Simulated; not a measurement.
# Simulated STM of 2H-TaSTe, 3 layers, AA, part 2 of 2

Aim: Tersoff-Hamann images and vacuum spectra of 2H-TaSTe, 3 layers, AA.

Plane-wave DFT, LDA, built-in PAW (the session's first sound run).

So far. Step 2 (Relaxing the slab): The lattice constant a goes from 3.657 to 3.446 Å.

## Step 3: Images and spectra (continued)

Projected DOS per atom over height of the atomic layer and energy from the Fermi level. Layers: Te Ta S Te Ta S Te Ta S from below.

Values in states/eV, 22 rows by 9 columns, each cell a mean:
```
0.51 1.90 0.63 0.53 1.96 0.63 0.53 1.98 0.63
0.28 1.36 0.49 0.28 1.26 0.47 0.30 1.42 0.58
0.70 2.81 0.30 0.67 2.87 0.32 0.68 2.84 0.29
0.44 1.21 0.12 0.46 1.24 0.13 0.40 1.08 0.11
0.60 1.69 0.16 0.54 1.60 0.15 0.61 1.70 0.15
0.02 0.08 0.01 0.04 0.13 0.01 0.02 0.08 0.01
0.00 0.01 0.01 0.00 0.03 0.01 0.00 0.01 0.00
0.01 0.17 0.09 0.01 0.16 0.08 0.01 0.16 0.08
0.02 0.30 0.13 0.03 0.31 0.14 0.02 0.32 0.16
0.42 1.94 0.45 0.45 1.95 0.46 0.46 2.00 0.47
0.24 0.88 0.27 0.27 0.89 0.27 0.27 0.91 0.28
0.85 0.91 0.13 0.88 0.92 0.14 0.85 0.90 0.13
0.96 0.67 0.36 1.42 0.79 0.55 1.13 0.62 0.37
1.63 0.65 0.63 0.82 0.46 0.26 1.57 0.61 0.69
1.12 0.36 0.42 1.28 0.42 0.53 0.81 0.33 0.38
0.52 0.25 0.19 0.50 0.24 0.18 0.53 0.26 0.19
0.53 0.49 0.56 0.56 0.55 0.67 0.52 0.62 0.79
0.75 1.21 2.28 0.76 1.17 2.29 0.76 1.13 2.34
0.47 0.43 0.78 0.53 0.55 1.01 0.47 0.57 1.01
0.71 0.77 1.46 0.67 0.68 1.29 0.73 0.70 1.24
0.72 0.64 1.01 0.71 0.58 0.88 0.72 0.54 0.73
0.76 0.65 0.78 0.75 0.66 0.81 0.76 0.77 0.95
```
Columns: height of the atomic layer (Å) from 8.5 to 25.8 (not evenly spaced); rows upwards: energy from the Fermi level (eV) from -4.97 to 3.92.

Band density in the ca plane at fractional y = 0.667, with atoms of Te and S within 0.2 Å of it.

Ten steps, logarithmic in the rise over the least value, from '0' (0.00 × 1e-2 Å⁻³) to '9' (8.97 × 1e-2 Å⁻³), each cell a mean:
```
00000000001235666778998654321123566777899865
00000000001134556678998654321123456667899865
00000000001246777788987665432124677778898766
00000000001357888888876777643235788888887677
00000000001356777776667778863235777777666777
00000000001234676432357739974224567644235773
00000000001245676654457769864235667665445776
00000000001357888877766778753235788888776677
00000000001356888888887666542235788888888766
```
Columns run along c (16.0 Å, from fractional 0.09 to 0.56 of the cell), rows up along a (3.4 Å). Atoms in or near the plane, at fractional coordinates: Te at (0.25, 0.33), S at (0.35, 0.33), Te at (0.45, 0.33), S at (0.55, 0.33).

Band density in the ca plane at fractional y = 0.667, with atoms of Te and S within 0.2 Å of it.

Values in Å⁻³, 5 rows by 16 columns, each cell a mean:
```
0.00 0.00 0.00 0.00 0.00 0.01 0.03 0.06 0.08 0.10 0.02 0.01 0.01 0.03 0.06 0.08
0.00 0.00 0.00 0.00 0.00 0.01 0.07 0.10 0.10 0.08 0.04 0.02 0.01 0.07 0.10 0.10
0.00 0.00 0.00 0.00 0.00 0.04 0.17 0.10 0.09 0.06 0.10 0.11 0.04 0.17 0.10 0.09
0.00 0.00 0.00 0.00 0.00 0.05 0.17 0.09 0.08 0.06 0.10 0.15 0.05 0.17 0.09 0.08
0.00 0.00 0.00 0.00 0.00 0.02 0.12 0.12 0.11 0.06 0.07 0.04 0.02 0.12 0.12 0.11
```
Columns run along c (16.0 Å, from fractional 0.04 to 0.51 of the cell), rows up along a (3.4 Å). Atoms in or near the plane, at fractional coordinates: Te at (0.25, 0.33), S at (0.35, 0.33), Te at (0.45, 0.33).

Band density in the ca plane at fractional y = 0.667, with atoms of Te and S within 0.2 Å of it.

Values in Å⁻³, 5 rows by 16 columns, each cell a mean:
```
0.00 0.00 0.00 0.00 0.03 0.07 0.10 0.13 0.05 0.01 0.01 0.03 0.07 0.10 0.13 0.05
0.00 0.00 0.00 0.01 0.06 0.12 0.14 0.11 0.08 0.04 0.01 0.07 0.13 0.13 0.10 0.07
0.00 0.00 0.00 0.02 0.16 0.13 0.15 0.06 0.15 0.18 0.04 0.17 0.12 0.14 0.06 0.16
0.00 0.00 0.00 0.02 0.18 0.11 0.13 0.04 0.13 0.22 0.05 0.19 0.11 0.12 0.05 0.13
0.00 0.00 0.00 0.01 0.10 0.15 0.16 0.09 0.11 0.08 0.02 0.11 0.15 0.15 0.08 0.12
```
Columns run along c (16.0 Å, from fractional 0.09 to 0.56 of the cell), rows up along a (3.4 Å). Atoms in or near the plane, at fractional coordinates: Te at (0.25, 0.33), S at (0.35, 0.33), Te at (0.45, 0.33), S at (0.55, 0.33).

By hand: a state at energy E under a flat barrier decays with κ = 0.512 √(barrier in eV) Å⁻¹. For the window at +0.8 V the mean barrier is 5.61 − (+0.40) = 5.21 eV, so κ = 1.17 Å⁻¹ for states at the zone centre; the fit gives 1.17 Å⁻¹. The two agree.

Over the biases and setpoints the corrugation runs from 0.11 to 0.86 Å.

## Step 4: Another functional: hamiltonian.xc = "rpbe"

This step: plane-wave DFT, RPBE, built-in PAW; Tersoff-Hamann images, but for the change named below.

The geometry is kept and the functional is RPBE; other changes against the main runs: but for the change named below files.

File input.yaml:

```yaml
crystal:
  lattice:
    - [3.4458859055, 0.0, 0.0]
    - [-1.7229429528, 2.9842247327, 0.0]
    - [0.0, 0.0, 34.27128894]
  atoms:
    - { symbol: Te, position: [0.3333333333, 0.6666666667, 0.2480210188] }
    - { symbol: Ta, position: [0.0, 0.0, 0.3043978315] }
    - { symbol: S, position: [0.3333333333, 0.6666666667, 0.3452433693] }
    - { symbol: Te, position: [0.3333333333, 0.6666666667, 0.4513132085] }
    - { symbol: Ta, position: [0.0, 0.0, 0.5077256596] }
    - { symbol: S, position: [0.3333333333, 0.6666666667, 0.5486182147] }
    - { symbol: Te, position: [0.3333333333, 0.6666666667, 0.6547010337] }
    - { symbol: Ta, position: [0.0, 0.0, 0.7111360718] }
    - { symbol: S, position: [0.3333333333, 0.6666666667, 0.7519789812] }
kpoints:
  mp_grid: { grid: [18, 18, 1] }
hamiltonian:
  xc: rpbe
scf:
  occupations: { method: fermi_dirac, width: 0.05 }
  convergence: { dr2_threshold: 1.0e-09 }
  n_extra_bands: 16
efield:
  axis: 3
  dipole_correction: true
  ramp_position: 0.97
  ramp_width: 0.06
output:
  band_densities: [{ e_range: [-2.0, 0] }, { e_range: [0, 2.0] }]
  write_potential: true
  write_density: true
  volumetric_format: npy
```

Started as:

```
$ dft run input.yaml --threads 4 --pin off --max-ram 12288MiB --backend cpu --events-out ev --progress --plain --runs-dir out
```

It took 39 s on 4 threads of Arm Neoverse V1, shared host; peak memory 1.4 GiB.

Numbers from this step:

| Property | Result |
| --- | --- |
| energy at zero smearing | -53523.0571 eV |
| work function, upper face | 5.274 eV |
| work function, lower face | 4.692 eV |
| dipole along the normal | -0.03311 e·Å |
| decay constant at -2 V | 1.475 Å⁻¹ |
| decay constant at +2 V | 1.093 Å⁻¹ |
| step between the vacuum levels | 0.5826 eV |

Tip height over the top atom over a1 and a2. Constant current at the density 3.356e-04 e/Å^3, sample bias -2 V.

Ten even steps from '0' (1.89 Å) to '9' (2.79 Å):
```
002345667778877766543200
123456778888888776543210
234567788899888776543211
345677889999988776543212
456778899999988776543223
567788999999988776543234
567889999999988765433334
678899999999988765433345
678899999999887665433456
778999999999877654434456
788999999998876554334556
788899999888766543334566
778888888877665433334566
778888888776654333334566
677777777665543333334556
667777766655433323334556
566666655544333333334455
555555544443333333334444
444444433333333333333334
333333333344444444433333
222222233445555554433222
101112334555666555433211
000123445666666665443210
001234556677777665543210
```
Columns: a1 from 0 to 0.958; rows upwards: a2 from 0 to 0.958.

Tip height over the top atom over a1 and a2. Constant current at the density 3.264e-04 e/Å^3, sample bias +2 V.

Values in Å, 12 rows by 16 columns, each cell a mean:
```
2.11 2.20 2.33 2.42 2.51 2.56 2.60 2.62 2.61 2.59 2.54 2.48 2.39 2.29 2.16 2.09
2.26 2.36 2.47 2.54 2.61 2.65 2.68 2.68 2.66 2.63 2.57 2.50 2.39 2.29 2.19 2.18
2.39 2.48 2.57 2.63 2.69 2.71 2.72 2.72 2.68 2.64 2.57 2.49 2.38 2.30 2.25 2.29
2.49 2.56 2.64 2.69 2.73 2.74 2.74 2.72 2.67 2.62 2.54 2.46 2.36 2.31 2.32 2.39
2.55 2.61 2.67 2.71 2.73 2.74 2.72 2.69 2.63 2.57 2.48 2.41 2.33 2.32 2.38 2.45
2.57 2.62 2.67 2.70 2.70 2.70 2.67 2.63 2.56 2.50 2.41 2.35 2.32 2.34 2.42 2.49
2.56 2.60 2.63 2.65 2.64 2.63 2.59 2.54 2.47 2.41 2.33 2.30 2.31 2.35 2.43 2.49
2.51 2.54 2.56 2.56 2.55 2.52 2.48 2.43 2.37 2.32 2.28 2.27 2.30 2.35 2.41 2.46
2.43 2.44 2.45 2.44 2.42 2.40 2.37 2.34 2.31 2.29 2.28 2.29 2.31 2.33 2.37 2.40
2.30 2.31 2.31 2.31 2.31 2.31 2.32 2.33 2.34 2.34 2.34 2.34 2.32 2.31 2.31 2.30
2.16 2.15 2.18 2.22 2.28 2.33 2.38 2.41 2.43 2.44 2.42 2.40 2.35 2.30 2.24 2.19
2.05 2.09 2.19 2.28 2.38 2.44 2.50 2.52 2.53 2.52 2.49 2.45 2.37 2.29 2.18 2.10
```
Columns: a1 from 0 to 0.958; rows upwards: a2 from 0 to 0.958.

The work function comes to 5.27 eV, -0.33 eV from the first level.

## Step 5: Another functional: hamiltonian.xc = "pbe"

This step: plane-wave DFT, PBE, built-in PAW; Tersoff-Hamann images, but for the change named below.

The geometry is kept and the functional is PBE; other changes against the main runs: but for the change named below files.

Changes to input.yaml since step 4:

```diff
@@ -18,3 +18,3 @@
 hamiltonian:
-  xc: rpbe
+  xc: pbe
 scf:
```

It took 39 s on 4 threads; peak memory 1.4 GiB.

Numbers from this step:

| Quantity | Value |
| --- | --- |
| energy at zero smearing | -53448.5467 eV |
| work function, upper face | 5.367 eV |
| work function, lower face | 4.808 eV |
| dipole along the normal | -0.03175 e·Å |
| decay constant at -2 V | 1.485 Å⁻¹ |
| decay constant at +2 V | 1.108 Å⁻¹ |
| step between the vacuum levels | 0.5587 eV |

Tip height over the top atom over a1 and a2. Constant current at the density 3.213e-04 e/Å^3, sample bias -2 V.

Ten even steps from '0' (1.91 Å) to '9' (2.79 Å):
```
002345667778877766543200
123456778888888776543210
234567788899888776543211
345677889999988776543212
456778899999988776543223
567788999999988776543234
567889999999988765433334
678899999999988765433345
678899999999887665433456
778999999999877654333456
788999999998876554334556
788899999888766543334566
778888888877665433334566
778888888776654333334566
677777777665543333334556
667777766655433323334556
566666655544333333334455
555555544433333333333444
444444433333333333333334
333333333334444444333333
222222233445555554433222
101112334555666555433211
000123445666666665443210
001234556677777665543210
```
Columns: a1 from 0 to 0.958; rows upwards: a2 from 0 to 0.958.

Tip height over the top atom over a1 and a2. Constant current at the density 3.059e-04 e/Å^3, sample bias +2 V.

Values in Å, 12 rows by 16 columns, each cell a mean:
```
2.14 2.22 2.34 2.42 2.51 2.56 2.60 2.61 2.61 2.59 2.54 2.48 2.39 2.30 2.18 2.12
2.27 2.36 2.47 2.54 2.61 2.65 2.68 2.68 2.66 2.63 2.57 2.50 2.39 2.30 2.21 2.19
2.39 2.48 2.57 2.63 2.69 2.71 2.72 2.71 2.68 2.64 2.56 2.49 2.38 2.30 2.26 2.30
2.49 2.56 2.64 2.69 2.72 2.74 2.73 2.72 2.67 2.62 2.53 2.46 2.36 2.31 2.33 2.39
2.55 2.61 2.67 2.71 2.73 2.73 2.72 2.69 2.63 2.57 2.48 2.41 2.34 2.33 2.38 2.45
2.57 2.62 2.67 2.69 2.70 2.69 2.67 2.63 2.56 2.50 2.41 2.35 2.32 2.35 2.42 2.49
2.56 2.60 2.63 2.64 2.64 2.62 2.58 2.54 2.47 2.41 2.34 2.30 2.31 2.35 2.43 2.49
2.51 2.54 2.56 2.56 2.55 2.52 2.48 2.43 2.37 2.33 2.29 2.28 2.31 2.35 2.41 2.46
2.43 2.44 2.45 2.44 2.43 2.40 2.37 2.34 2.32 2.30 2.29 2.30 2.32 2.34 2.37 2.40
2.31 2.31 2.31 2.31 2.31 2.32 2.33 2.34 2.34 2.35 2.35 2.34 2.33 2.32 2.31 2.31
2.18 2.17 2.20 2.23 2.29 2.34 2.39 2.41 2.43 2.44 2.42 2.40 2.35 2.31 2.25 2.21
2.09 2.12 2.21 2.29 2.38 2.44 2.50 2.52 2.53 2.52 2.49 2.45 2.37 2.30 2.20 2.13
```
Columns: a1 from 0 to 0.958; rows upwards: a2 from 0 to 0.958.

The work function comes to 5.37 eV, -0.24 eV from the first level.

## Step 6: Varying the input

This step: plane-wave DFT, LDA, built-in PAW; Tersoff-Hamann images.

A run with a changed input: it repeats the earlier run that gave the images with kpoints.mp_grid.grid from [18, 18, 1] to [5, 5, 1]; its output block differs too.

Changes to input.yaml since step 5:

```diff
@@ -16,5 +16,5 @@
 kpoints:
-  mp_grid: { grid: [18, 18, 1] }
+  mp_grid: { grid: [5, 5, 1] }
 hamiltonian:
-  xc: pbe
+  xc: lda
 scf:
```

The job ended after 5.3 s (4 threads; peak memory 0.81 GiB).

```
                                    quantity  this run  earlier run  difference
              work function, upper face (eV)     5.514        5.608      -0.094
              work function, lower face (eV)     5.066        5.101      -0.035
               dipole along the normal (e·Å)  -0.02545     -0.02884      0.0034
                decay constant at -2 V (Å⁻¹)     1.530        1.513       0.017
corrugation at -2 V, setpoint from 2.5 Å (Å)    0.8736       0.8590       0.015
                decay constant at +2 V (Å⁻¹)     1.149        1.140      0.0090
corrugation at +2 V, setpoint from 2.5 Å (Å)    0.7051       0.5967        0.11
```

What moves beyond 0.01 in its unit (for the dipole 0.5 % and 5e-5 e·Å, for corrugations under 0.1 Å a tenth of their size): dipole along the normal (+0.00339 e·Å), corrugation at +2 V, setpoint from 2.5 Å (+0.108 Å), work function, upper face (-0.0945 eV), work function, lower face (-0.0348 eV) and decay constant at -2 V (+0.0173 Å⁻¹), among others.

The change shows in the results, which are not taken further.

## Step 7: The same run with other settings

An input spoilt on purpose, to show how the run answers: it repeats the earlier run that gave the images with efield.ramp_width from 0.06 to 0.9, and scf.max_iter set to 50; its output block differs too.

Changes to input.yaml since step 6:

```diff
@@ -16,3 +16,3 @@
 kpoints:
-  mp_grid: { grid: [5, 5, 1] }
+  mp_grid: { grid: [18, 18, 1] }
 hamiltonian:
@@ -23,2 +23,3 @@
   n_extra_bands: 16
+  max_iter: 50
 efield:
@@ -27,3 +28,3 @@
   ramp_position: 0.97
-  ramp_width: 0.06
+  ramp_width: 0.9
 output:
```

Run time: 0.34 s. Hardware: 4 threads; peak memory 0.57 GiB.

The program refused the input before any cycle.

The program's message: “Error: efield: ion 0 (Te) at fractional coordinate 0.2480 along the field axis lies inside the sawtooth ramp with 2 of the planes that the density is read on at each end, [0.9617, 0.8783] — the ramp m …”

The fault put into the input: a ramp so wide that it reaches the atoms.

## Step 8: Outcome

```yaml
work_function: 5.61 eV
filled_states_sample_bias_minus_0p8_v_setpoint_the_mean_density_at_2p5_a: corrugation 0.71 Å, highest over S
filled_states_sample_bias_minus_0p8_v_setpoint_the_mean_density_at_4_a: corrugation 0.47 Å, highest over S
filled_states_sample_bias_minus_2_v_setpoint_the_mean_density_at_2p5_a: corrugation 0.86 Å, highest over S
filled_states_sample_bias_minus_2_v_setpoint_the_mean_density_at_4_a: corrugation 0.41 Å, highest over S
filled_states_sample_bias_minus_3_v_setpoint_the_mean_density_at_2p5_a: corrugation 0.70 Å, highest over S
filled_states_sample_bias_minus_3_v_setpoint_the_mean_density_at_4_a: corrugation 0.31 Å, highest over S
empty_states_sample_bias_plus_0p8_v_setpoint_the_mean_density_at_2p5_a: corrugation 0.67 Å, highest over S
empty_states_sample_bias_plus_0p8_v_setpoint_the_mean_density_at_4_a: corrugation 0.13 Å, highest over S
empty_states_sample_bias_plus_2_v_setpoint_the_mean_density_at_2p5_a: corrugation 0.60 Å, highest over S
empty_states_sample_bias_plus_2_v_setpoint_the_mean_density_at_4_a: corrugation 0.11 Å, highest over S
empty_states_sample_bias_plus_3_v_setpoint_the_mean_density_at_2p5_a: corrugation 0.60 Å, highest over S
empty_states_sample_bias_plus_3_v_setpoint_the_mean_density_at_4_a: corrugation 0.12 Å, highest over S
```

The bright spots lie over S in the filled states and over S in the empty states, with corrugations from 0.11 to 0.86 Å. Between 3 and 5 Å the density falls as exp(−2κz) with κ from 1.09 to 1.51 Å⁻¹, so the current drops by a factor of 8.8 to 21 per ångström. The Tersoff-Hamann model takes an s-wave tip and leaves out forces between tip and sample. Images nearer than 3 Å are at the edge of what it can describe. The first relaxation ran with spin and lost its moment, and the later runs have none; other magnetic states were not tried. Spin-orbit coupling is left out, which matters for the bands of elements this heavy.

[Logs are printed without paths, hosts, clocks, repeated set-up lines and the standing remarks that a program may print on its own settings, such as how far it seeks lower states.]

[Hosts, paths, dates, database ids (printed as entryN), source tags and the programs' standing remarks are cut or masked in the printed files.]
